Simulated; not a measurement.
## 1T-PtSe2 bilayer, AA: gap against applied field, fitted and tested on a withheld row

System: 1T-PtSe2 bilayer, AA, 4 Se and 2 Pt in the cell. Cell as run: a = 3.705, b = 3.705, c = 26.098 Å, angles 90.0, 90.0, 120.0°, 6 atoms. From the study “1T-PtSe2 bilayer (AA) in a perpendicular field”.

Method: plane-wave DFT, r2SCAN-D4, built-in PAW; response to a field along the normal, atoms held. Semilocal functionals give gaps that are too small, and excitons are not included. Spin-orbit coupling is left out, which matters for the bands of elements this heavy.

The smaller of the gaps on the path and on the k-mesh, counted as 0 under 0.03 eV.

Computed values, one withheld:

```
applied field (V/Å)  gap (eV)
              -0.25    0.7235
              -0.03    0.7285
                  0    0.7285
               0.03    0.7285
               0.15         ?
               0.25    0.7235
```

Q: What gap should the row at applied field = 0.15 V/Å hold? Fit a suitable law to the other rows.

**Law.** A field shifts band edges to first order where they sit on different layers and to second order through mixing, so the gap is fitted as a parabola in the field. In symbols, E_g = c0 + c1 F + c2 F², with gap in eV.

**Fit.** Least squares on 5 rows gives c0 = 0.728548, c1 = 0 and c2 = -0.080766.

```
applied field (V/Å)  computed      fit  computed − fit
              -0.25    0.7235  0.72350         0.00000
              -0.03    0.7285  0.72848         0.00002
                  0    0.7285  0.72855        -0.00005
               0.03    0.7285  0.72848         0.00002
               0.25    0.7235  0.72350         0.00000
```

The linear term is 0 eV per V/Å and the quadratic one -0.0808 eV per (V/Å)².

**Prediction.** At applied field = 0.15 V/Å the law predicts 0.72673 eV. The computed value is 0.7267 eV, within one unit of its last digit of the prediction. The row lies between fitted rows, so this is an interpolation. The miss is of the size of the rounding of the printed values.

Measured cost of this study's runs, whether or not they are used above (r2SCAN-D4, PtSe2, 6 atoms, k-mesh 12×12×1, cutoff 500 eV), all on 8 threads of Arm Neoverse V1, shared host:

| run | runs | wall time |
| --- | --- | --- |
| SCF, bands and DOS | 2 | 33 to 34 s each |
| SCF and bands | 4 | 25 to 28 s each |

[Logs are printed without paths, hosts, clocks, repeated set-up lines and the standing remarks that a program may print on its own settings, such as how far it seeks lower states.]

[Hosts, paths, dates, database ids (printed as entryN), source tags and the programs' standing remarks are cut or masked in the printed files.]

[Maps of the electrostatic potential energy from the program leave out the sawtooth potential of an applied field or a dipole correction, so their vacuum need not be flat; planar profiles and work functions include it.]
